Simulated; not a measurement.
# MoSSe/WS2 (heterobilayer): band gap by G0W0 on LDA, part 2 of 2

Wanted: the fundamental gap of MoSSe/WS2 (heterobilayer) with a many-body correction, and what it costs.

LDA, then G0W0 on it, plane waves, PAW. Known limits of the many-body steps: not at the basis limit; coarse mesh for a sheet; no spin-orbit coupling.

So far. Step 3 (Bands along the symmetry lines): The gap is indirect, with the least direct gap 0.70 eV higher.

## (4) G0W0 on the 9×9×1 mesh

Now the one-shot GW correction: screening in the RPA, then the self-energy of the levels asked for. This step takes PAW set soft_1 files.

This step: G0W0 on LDA, plane waves, PAW; PAW set soft_1.

Contents of input.yaml:

```yaml
crystal:
  lattice:
    - [3.1550065893, 0.0, 0.0]
    - [-1.5775032947, 2.7323158554, 0.0]
    - [0.0, 0.0, 41.7]
  atoms:
    - { symbol: Mo, position: [0.3333333333, 0.6666666667, 0.4301214285] }
    - { symbol: S, position: [0.6666666667, 0.3333333333, 0.4668163373] }
    - { symbol: Se, position: [0.6666666667, 0.3333333333, 0.3893680195] }
    - { symbol: W, position: [0.0, 0.0, 0.5734614976] }
    - { symbol: S, position: [0.3333333333, 0.6666666667, 0.6106319805] }
    - { symbol: S, position: [0.3333333333, 0.6666666667, 0.5362741724] }
  periodic: [true, true, false]
kpoints:
  mp_grid: { grid: [9, 9, 1] }
hamiltonian:
  xc: lda
  pseudopotentials: { kind: paw, paw: { folder: soft_1 }, xc_functional: pbe }
scf:
  occupations: { method: fixed }
  convergence: { dr2_threshold: 1.0e-10 }
gw:
  n_empty_bands: 530
  ecut_chi: 75.0
  qp_bands: [v2, c2]
  qp_kpoints: band_edges
  screening: { model: contour_deformation }
```

On the command line:

```bash
$ dft run input.yaml --threads 2 --pin off --max-ram 92160MiB --backend cuda --events-out ev --progress --plain --runs-dir out --devices 1 --max-vram 13GiB
```

Numbers of over 12 decimals in the logs are rounded to 6 here.

The program printed:

```text
GPUs: using 1 of 1 available (devices: 1).
[...]
GPU FFT provider: cuFFT
GPU libraries: cuBLAS 13.8.2, cuFFT 12.4.0, cuSOLVER 12.3.4
Crystal: 6 atoms, lattice volume = 359.474 Å³
Basis set: ecut = 420 eV, 6919 PW (Γ)
Bands: 38, of which v1, the nominal top of the filled ones, is band 31 counted from 1 (30 counted from 0)
Symmetry: 6 space group operations
[...]
k-points: 12 of 81 (time reversal used)
[...]
GPU buffer pool allocated for 165888 grid points (all kernels)
[...]
SCF iter   1: F=—  HF=-22972.305403 eV  |F-HF|=—  |Δ(HF+E_count)|=         —  Δρ=3.47e-2  dr2=6.02e0  ethr=3.10e-3  ⟨swp⟩=7.3  Hψ=2637  notcnv=0  defer=53
[...]
SCF iter  18: F=-22970.631599 eV  HF=-22970.631599 eV  |F-HF|=8.37e-11  |Δ(HF+E_count)|=  1.46e-10  Δρ=4.27e-8  dr2=2.65e-11  ethr=1.00e-12  ⟨swp⟩=2.6  Hψ=1284  notcnv=0
SCF 1 converged in 18 iterations: F = -22970.631599 eV  dr2 = 2.65e-11
[...]
the band table was solved once the SCF had ended and its energy, with any forces and stress, was formed, with the checks that follow a solve (2523 applications of the Hamiltonian). They found nothing against the state; the energy, forces and stress were not computed again (output.eigenvalues in the input reference)
[...]
WARN: eigensolver did not converge (k=4): 2 band(s) unlocked after 6 eigensolves, warm-restarted (20 sweeps on the last) at ethr=1.06e-11 eV (storage-precision floor; scheduled 1.00e-12 eV) (lowest unlocked band 564, counted from 0; max residual 3.22e-4 eV among the unlocked bands, 3.22e-4 eV over every band; other slots of this pass that fall short are told together in one closing line; warning suppressed until the next SCF loop or pass starts)
G₀W₀ screening: q 1/12
[... further progress lines ...]
[...]
SCF converged after 18 iterations
Free energy (F): -22970.631599 eV
[...]
Internal energy: -22970.631599 eV  (E = F + TS)
E sigma→0 (E₀):  -22970.631599 eV
Fermi energy:    -5.072855 eV
[...]
--- Band table (eV; the first three rows and the last of 12) ---
  k-point 0: bands = [... 27 lower, -6.9649, -6.9649, -6.1170, -5.0729, -2.8374, -2.8374, -2.6203, -2.6203, ... 3 higher]
  k-point 1: bands = [... 27 lower, -7.0063, -6.8613, -6.1218, -5.3796, -3.1882, -3.0326, -2.8128, -2.7959, ... 3 higher]
  k-point 2: bands = [... 27 lower, -7.2958, -7.0093, -6.4790, -6.2098, -3.9100, -3.2519, -3.2480, -2.8950, ... 3 higher]
  k-point 11: bands = [... 27 lower, -8.1276, -7.8546, -5.8766, -5.5952, -4.0174, -3.7532, -3.1435, -2.5396, ... 3 higher]
--- G₀W₀: contour deformation, 7 samples at zero and on the imaginary axis and 2 off it, 81 q-points, 530 empty bands' worth ---
  eigenvalues of the whole cell's RPA ε∞ on this k-mesh (on a slab, of 1 + 4πα/V) = 1.2482, 5.1663, 5.1663; static W/v taken at q = 0 is 0.366223
  band pass: the eigensolver left bands unlocked in 1 slot; of largest residual, k=4: 1 band unlocked, the lowest band 565 (counted from 1), max residual 3.22e-4 eV over all its bands; `*` marks the rows of those k-points, and any row can be off: every row's sums read bands of every k-point
  bands read: the sum over 561 bands ends inside a degenerate multiplet in 1 slot, whose members it reads at an even weight; the widest, k=0: bands 561 to 562 (counted from 1) at 1/2 each
  gw.qp_kpoints: band_edges: 11 of 12 stored k-points solved, in 1 pass; an edge of the gap read off the rows below is read off those points alone
    valence top: of the k-points left out ik 8 came nearest to being solved in a further pass, in band 30 (counted from 1, as in the quasiparticle table): it holds the edge there only if its correction is more favourable than any solved in that band by at least 0.985 eV; those differ by 0.313 eV
    conduction bottom: of the k-points left out ik 8 came nearest to being solved in a further pass, in band 32 (counted from 1, as in the quasiparticle table): it holds the edge there only if its correction is more favourable than any solved in that band by at least 0.600 eV; those differ by 0.203 eV
    ik  band        ε_KS         Σx   Σc(E_QP)       V_xc       Z   E_QP_lin       E_QP  E_QP is
     0    30     -6.1170   -18.3705     1.0606   -17.3979  0.7352    -6.0291    -6.0289  root
     0    31     -5.0729   -19.1775     0.6773   -18.6381  0.7444    -4.9351    -4.9349  root
     0    32     -2.8374   -13.8599    -4.0513   -18.7011  0.7321    -2.0290    -2.0475  root
     0    33     -2.8374   -13.8599    -4.0513   -18.7011  0.7321    -2.0290    -2.0475  root
     1    30     -6.1218   -18.6310     1.1430   -17.5689  0.7355    -6.0410    -6.0409  root
     1    31     -5.3796   -19.1969     0.8459   -18.4734  0.7434    -5.2574    -5.2571  root
     1    32     -3.1882   -13.5502    -3.8920   -18.2326  0.7378    -2.3794    -2.3977  root
     1    33     -3.0326   -13.8164    -4.0598   -18.6637  0.7345    -2.2276    -2.2451  root
     2    30     -6.4790   -18.9889     1.3416   -17.7441  0.7304    -6.3824    -6.3822  root
     2    31     -6.2098   -19.0798     1.1784   -17.9872  0.7384    -6.1241    -6.1239  root
     2    32     -3.9100   -13.3581    -3.7584   -17.8828  0.7423    -3.1297    -3.1438  root
     2    33     -3.2519   -13.5018    -3.9436   -18.2340  0.7463    -2.4481    -2.4633  root
     3    30     -6.7994   -19.4282     1.6594   -17.8343  0.7343    -6.7340    -6.7338  root
     3    31     -6.7410   -18.7968     1.4369   -17.4077  0.7337    -6.6933    -6.6932  root
     3    32     -3.7621   -13.9242    -4.0486   -18.7823  0.7340    -2.9347    -2.9526  root
     3    33     -3.5243   -15.4108    -4.0610   -20.3389  0.7258    -2.6357    -2.6573  root
     4    30     -6.5221   -18.2545     1.4173   -16.8098  0.7418    -6.5495    -6.5494  root *
     4    31     -6.4646   -18.7545     1.6616   -17.0754  0.7434    -6.4820    -6.4820  root *
     4    32     -3.4991   -16.5575    -4.3978   -21.9193  0.7182    -2.5064    -2.5352  root *
     4    33     -3.2676   -14.7180    -4.5186   -20.0950  0.7182    -2.3836    -2.4091  root *
     5    30     -6.2605   -18.9961     1.3259   -17.7388  0.7349    -6.1921    -6.1919  root
     5    31     -5.9395   -19.2014     1.1118   -18.1871  0.7401    -5.8421    -5.8419  root
     5    32     -3.8230   -13.3921    -3.7005   -17.8594  0.7429    -3.0420    -3.0562  root
     5    33     -3.3719   -13.7466    -4.0133   -18.5878  0.7453    -2.5277    -2.5440  root
     6    30     -6.5566   -19.4191     1.3691   -18.1608  0.7323    -6.4462    -6.4459  root
     6    31     -6.4915   -19.4671     1.3678   -18.2060  0.7334    -6.3850    -6.3847  root
     6    32     -4.1253   -13.5305    -3.6607   -17.9534  0.7431    -3.3499    -3.3630  root
     6    33     -3.4355   -13.9646    -3.8865   -18.6392  0.7430    -2.6321    -2.6474  root
     7    30     -6.4174   -19.0453     1.3043   -17.8091  0.7391    -6.3495    -6.3494  root
     7    31     -6.3590   -19.1113     1.2423   -17.9837  0.7361    -6.2446    -6.2444  root
     7    32     -3.7813   -14.4295    -3.9500   -19.1980  0.7337    -2.9451    -2.9627  root
     7    33     -3.2102   -15.9299    -4.6017   -21.4563  0.7139    -2.2548    -2.2855  root
     9    30     -6.4673   -19.3632     1.1581   -18.3917  0.7296    -6.2813    -6.2806  root
     9    31     -6.3517   -19.4192     1.1842   -18.3541  0.7372    -6.2329    -6.2327  root
     9    32     -4.0041   -13.7656    -3.6898   -18.2160  0.7415    -3.2300    -3.2435  root
     9    33     -3.2701   -13.6637    -3.9485   -18.4047  0.7464    -2.4622    -2.4777  root
    10    30     -6.1274   -18.9686     0.7573   -18.4453  0.7335    -5.8942    -5.8934  root
    10    31     -5.9805   -18.9273     0.8044   -18.2481  0.7451    -5.8556    -5.8553  root
    10    32     -3.7586   -15.6096    -3.9671   -20.4415  0.7270    -2.8732    -2.8938  root
    10    33     -3.2057   -15.7299    -3.8797   -20.4334  0.7413    -2.3651    -2.3819  root
    11    30     -5.8766   -19.0368     0.4769   -18.8459  0.7340    -5.5917    -5.5905  root
    11    31     -5.5952   -18.9231     0.4686   -18.6179  0.7487    -5.4322    -5.4318  root
    11    32     -4.0174   -16.0638    -3.8343   -20.7874  0.7292    -3.1079    -3.1282  root
    11    33     -3.7532   -15.8112    -3.5627   -20.2031  0.7499    -2.9101    -2.9241  root
```

It took 1.8 min on 1 × NVIDIA H100 80GB HBM3 (shared by 6 runs) with 2 threads of AMD EPYC 7R13 (Zen 3), shared host; peak memory 2.8 GiB.

This step gave:

| Item | Value |
| --- | --- |
| bands summed | 561 |
| plane waves in the screening matrix | 515 |
| q-points in the mesh | 81 |
| G0W0 gap on the mesh | 1.572 eV |
| k of the valence top | 0, 0, 0 |
| k of the conduction bottom | 0.1111, 0.2222, 0 |
| starting gap on the mesh | 0.9476 eV |
| Z at the valence top | 0.7444 |
| Z at the conduction bottom | 0.7431 |
| least direct G0W0 gap on the computed points | 2.304 eV |

The gap on the mesh goes from 0.95 eV to 1.57 eV, a correction of +0.62 eV. Between the two edge states, bare exchange in place of the xc potential would open the gap by 4.96 eV, and correlation takes back 4.34 eV. The start differs from the 0.88 eV found before because this mesh misses an edge.

Limits: finite bands, cutoff and mesh; coarse mesh for a sheet; no spin-orbit coupling. v1 is the top filled band, c1 the lowest empty one. The levels before and after the correction (eV, zero at the valence-band top of each column):

```tsv
	conduction bottom	valence top
Kohn-Sham	0.95	0.00
G0W0	1.57	0.00
```

```tsv
	level	occupation	energy (eV)
Kohn-Sham	Γ v2	2	-1.044
Kohn-Sham	Γ v1	2	0.000
Kohn-Sham	Γ c1-c2	0	2.236
Kohn-Sham	(0.111 0.222 0) v2	2	-1.484
Kohn-Sham	(0.111 0.222 0) v1	2	-1.419
Kohn-Sham	(0.111 0.222 0) c1	0	0.948
Kohn-Sham	(0.111 0.222 0) c2	0	1.637
G0W0	Γ v2	2	-1.094
G0W0	Γ v1	2	0.000
G0W0	Γ c1-c2	0	2.887
G0W0	(0.111 0.222 0) v2	2	-1.511
G0W0	(0.111 0.222 0) v1	2	-1.450
G0W0	(0.111 0.222 0) c1	0	1.572
G0W0	(0.111 0.222 0) c2	0	2.287
```

The parts of the quasiparticle energy at the two band edges (eV; QP = start + Σx + Σc − Vxc):

```tsv
run	edge	start	Σx	Σc	Vxc	Z	QP
G0W0	valence top	-5.07	-19.18	0.68	-18.64	0.74	-4.93
G0W0	conduction bottom	-4.13	-13.53	-3.66	-17.95	0.74	-3.36
```

The mesh misses an edge: the LDA gap is 0.95 eV on it and 0.88 eV over path and its own mesh together. Taking the shift of +0.62 eV as rigid gives 1.50 eV for the zone.

## (5) What spin-orbit coupling does to the gap

Spin-orbit coupling can split or shift the edges; a non-collinear run measures by how much.

This step: DFT, LDA with spin-orbit coupling, plane waves, PAW; PAW set soft_1.

input.yaml: that of step 4 with these lines changed.

```diff
@@ -15,13 +15,21 @@
   mp_grid: { grid: [9, 9, 1] }
+  band_path:
+    path:
+      - [0.0, 0.0, 0.0]
+      - [0.5, 0.0, 0.0]
+      - [0.3333333333, 0.3333333333, 0.0]
+      - [0.1666666667, 0.1666666667, 0.0]
+    npoints: 1
 hamiltonian:
   xc: lda
-  pseudopotentials: { kind: paw, paw: { folder: soft_1 }, xc_functional: pbe }
+  pseudopotentials: { kind: paw_fr, paw: { folder: soft_1 }, xc_functional: pbe }
 scf:
-  occupations: { method: fixed }
-  convergence: { dr2_threshold: 1.0e-10 }
-gw:
-  n_empty_bands: 530
-  ecut_chi: 75.0
-  qp_bands: [v2, c2]
-  qp_kpoints: band_edges
-  screening: { model: contour_deformation }
+  occupations: { method: fermi_dirac, width: 0.02 }
+  n_extra_bands: 12
+magnetization:
+  noncollinear: true
+  spin_orbit: true
+output:
+  eigenvalues: true
+  forces: true
+  stress: true
```

The program printed:

```text
[...]
GPUs: using 1 of 1 available (devices: 1).
[...]
non-collinear run that drives no moment, with spin-orbit: no starting moment large enough to seed its density (crystal.atoms[].spin), no starting occupations that ask for one, no magnetisation constraint and no magnetic field, so the semilocal B_xc is pinned to zero
[...]
GPU FFT provider: cuFFT
GPU libraries: cuBLAS 13.8.2, cuFFT 12.4.0, cuSOLVER 12.3.4
Crystal: 6 atoms, lattice volume = 359.474 Å³
Basis set: ecut = 420 eV, 6919 PW (Γ)
Bands: 74, of which v1, the nominal top of the filled ones, is band 62 counted from 1 (61 counted from 0)
Symmetry: 6 space group operations + 6 with time reversal
[...]
k-points: 12 of 81 (time reversal used)
Projection manifold: j_resolved (fully-relativistic pseudo-atomic orbitals)
[...]
GPU buffer pool allocated for 165888 grid points (all kernels)
[...]
SCF iter   1: F=—  HF=-22997.267011 eV  |F-HF|=—  |Δ(HF+E_count)|=         —  Δρ=3.50e-2  dr2=6.10e0  dr2_m=0.00e0 (ungated)  ethr=3.10e-3  |M|=0.00e0 ∫|m|=0.00e0 μB  |m|>n=0.0e0 m-floor=0.0e0 τ_xc=0.0e0  β_m=0.30  ⟨swp⟩=12.6  Hψ=6664  notcnv=0
[...]
spin=Noncollinear: Resta preconditioning applied to the charge; magnetization (m_x, m_y, m_z) channels mix plain (no charge-response kernel on spin).
[...]
Absolute magnetization: 0.0000 μB (∫|m|)
  site 0: m = (+0.0000, +0.0000, +0.0000) μB, |m| = 0.0000 μB  (R = 0.98 Å)
  site 1: m = (+0.0000, +0.0000, +0.0000) μB, |m| = 0.0000 μB  (R = 0.98 Å)
  site 2: m = (+0.0000, +0.0000, +0.0000) μB, |m| = 0.0000 μB  (R = 1.03 Å)
  site 3: m = (+0.0000, +0.0000, +0.0000) μB, |m| = 0.0000 μB  (R = 0.99 Å)
  site 4: m = (+0.0000, +0.0000, +0.0000) μB, |m| = 0.0000 μB  (R = 0.99 Å)
  site 5: m = (+0.0000, +0.0000, +0.0000) μB, |m| = 0.0000 μB  (R = 0.99 Å)
Free energy (F): -22995.564769 eV
[...]
Internal energy: -22995.564769 eV  (E = F + TS)
E sigma→0 (E₀):  -22995.564769 eV
Fermi energy:    -4.617785 eV
[...]
--- Forces (eV/Å), atoms counted from 1 ---
  atom   1  Mo     0.00000000    -0.00000000     0.00724085
  atom   2  S     -0.00000000     0.00000000     0.00011203
  atom   3  Se    -0.00000000     0.00000000    -0.00754934
  atom   4  W      0.00000000    -0.00000000    -0.00008846
  atom   5  S     -0.00000000     0.00000000     0.00170426
  atom   6  S      0.00000000     0.00000000    -0.00124389
  max |Σ_I F_I| component: 1.75e-4 eV/Å
--- 2D stress c σ (N/m, compression-positive) ---
       -0.013918       0.000000       0.000000
        0.000000      -0.013918       0.000000
        0.000000       0.000000       0.000000
  P = ½ c Tr σ = -0.0139 N/m
--- Band table (eV; the first three rows and the last of 12) ---
  k-point 0: bands = [... 58 lower, -6.0948, -6.0948, -5.0581, -5.0581, -2.8860, -2.8860, -2.8010, -2.8010, ... 8 higher]
  k-point 1: bands = [... 58 lower, -6.1302, -6.0841, -5.3704, -5.3628, -3.2091, -3.1967, -3.0471, -3.0359, ... 8 higher]
  k-point 2: bands = [... 58 lower, -6.4837, -6.4572, -6.1972, -6.1869, -3.9252, -3.8908, -3.3049, -3.2932, ... 8 higher]
  k-point 11: bands = [... 58 lower, -5.9555, -5.7977, -5.7902, -5.3710, -4.0247, -4.0115, -3.7851, -3.7546, ... 8 higher]
[key lines of the parts left out:]
SCF converged after 14 iterations
Magnetization: |M| = 0.0000 μB,  M = (+0.0000, +0.0000, +0.0000) μB
```

The job ended after 12 s (1 × NVIDIA H100 80GB HBM3 (shared by 6 runs) with 2 threads; peak memory 1.2 GiB).

Numbers from this step:

```yaml
gap: 0.8556 eV
valence_top_at: Γ
conduction_bottom_at: k = (0.167, 0.167, 0.000)
least_direct_gap: 1.346 eV
cell_height: 41.7 Å
thickness_between_outer_atoms: 9.227 Å
ionisation_potential_top_face: 5.450 eV
electron_affinity_top_face: 4.594 eV
```

The gap stands −0.02 eV against LDA.

With spin-orbit coupling the LDA gap goes from 0.876 eV to 0.856 eV, a change of −0.021 eV, read at the same corners and edge points and on the mesh. Added to the G0W0 gap, 1.501 eV (1.572 eV on the mesh, less 0.071 eV for edges off it), it gives 1.480 eV.

## (6) Outcome

| Property | Result |
| --- | --- |
| LDA gap | 0.88 eV, indirect |
| G0W0 gap on the mesh | 1.57 eV, from k = Γ to k = (0.111, 0.222, 0.000) |
| G0W0 gap over the zone (rigid shift) | 1.50 eV |
| with the spin-orbit change | 1.48 eV |
| GW settings | 9×9×1 mesh, 530 empty bands, screening to 75 eV, PAW set soft_1 files |
| known limits | not at the basis limit; coarse mesh for a sheet |

In words: The correction moves the gap on the mesh from 0.95 eV to 1.57 eV (+0.62 eV): the valence edge shifts by +0.14 eV and the conduction edge by +0.76 eV on the run's own scale; in a sheet such absolute shifts are far from their band limit. Z is 0.74 and 0.74 at the edges, as usual for well-defined quasiparticles. The GW step took 1.8 min, about 14 times the 7.7 s of the LDA step. The run is at finite bands, cutoff and mesh; with a second rung (245 bands and 41 eV gave 1.52 eV, 561 bands and 75 eV 1.57 eV), a line in one over the bands estimates the limit at 1.61 eV on this mesh. The mesh in the plane is coarse for a sheet; gap and any exciton binding can still move on denser ones.

[Paths, hosts, dates, memory and timing lines, banners, echoed tables and standing remarks are left out of the program output.]

[Logs are printed without paths, hosts, clocks, repeated set-up lines and the standing remarks that a program may print on its own settings, such as how far it seeks lower states.]

[Runs of the session that timed out or met a known fault of the program may be left out.]

[Cells called generated may have been cut or substituted from an entry of the Crystallography Open Database or the Materials Project.]

[Hosts, paths, dates, database ids (printed as entryN), source tags and the programs' standing remarks are cut or masked in the printed files.]
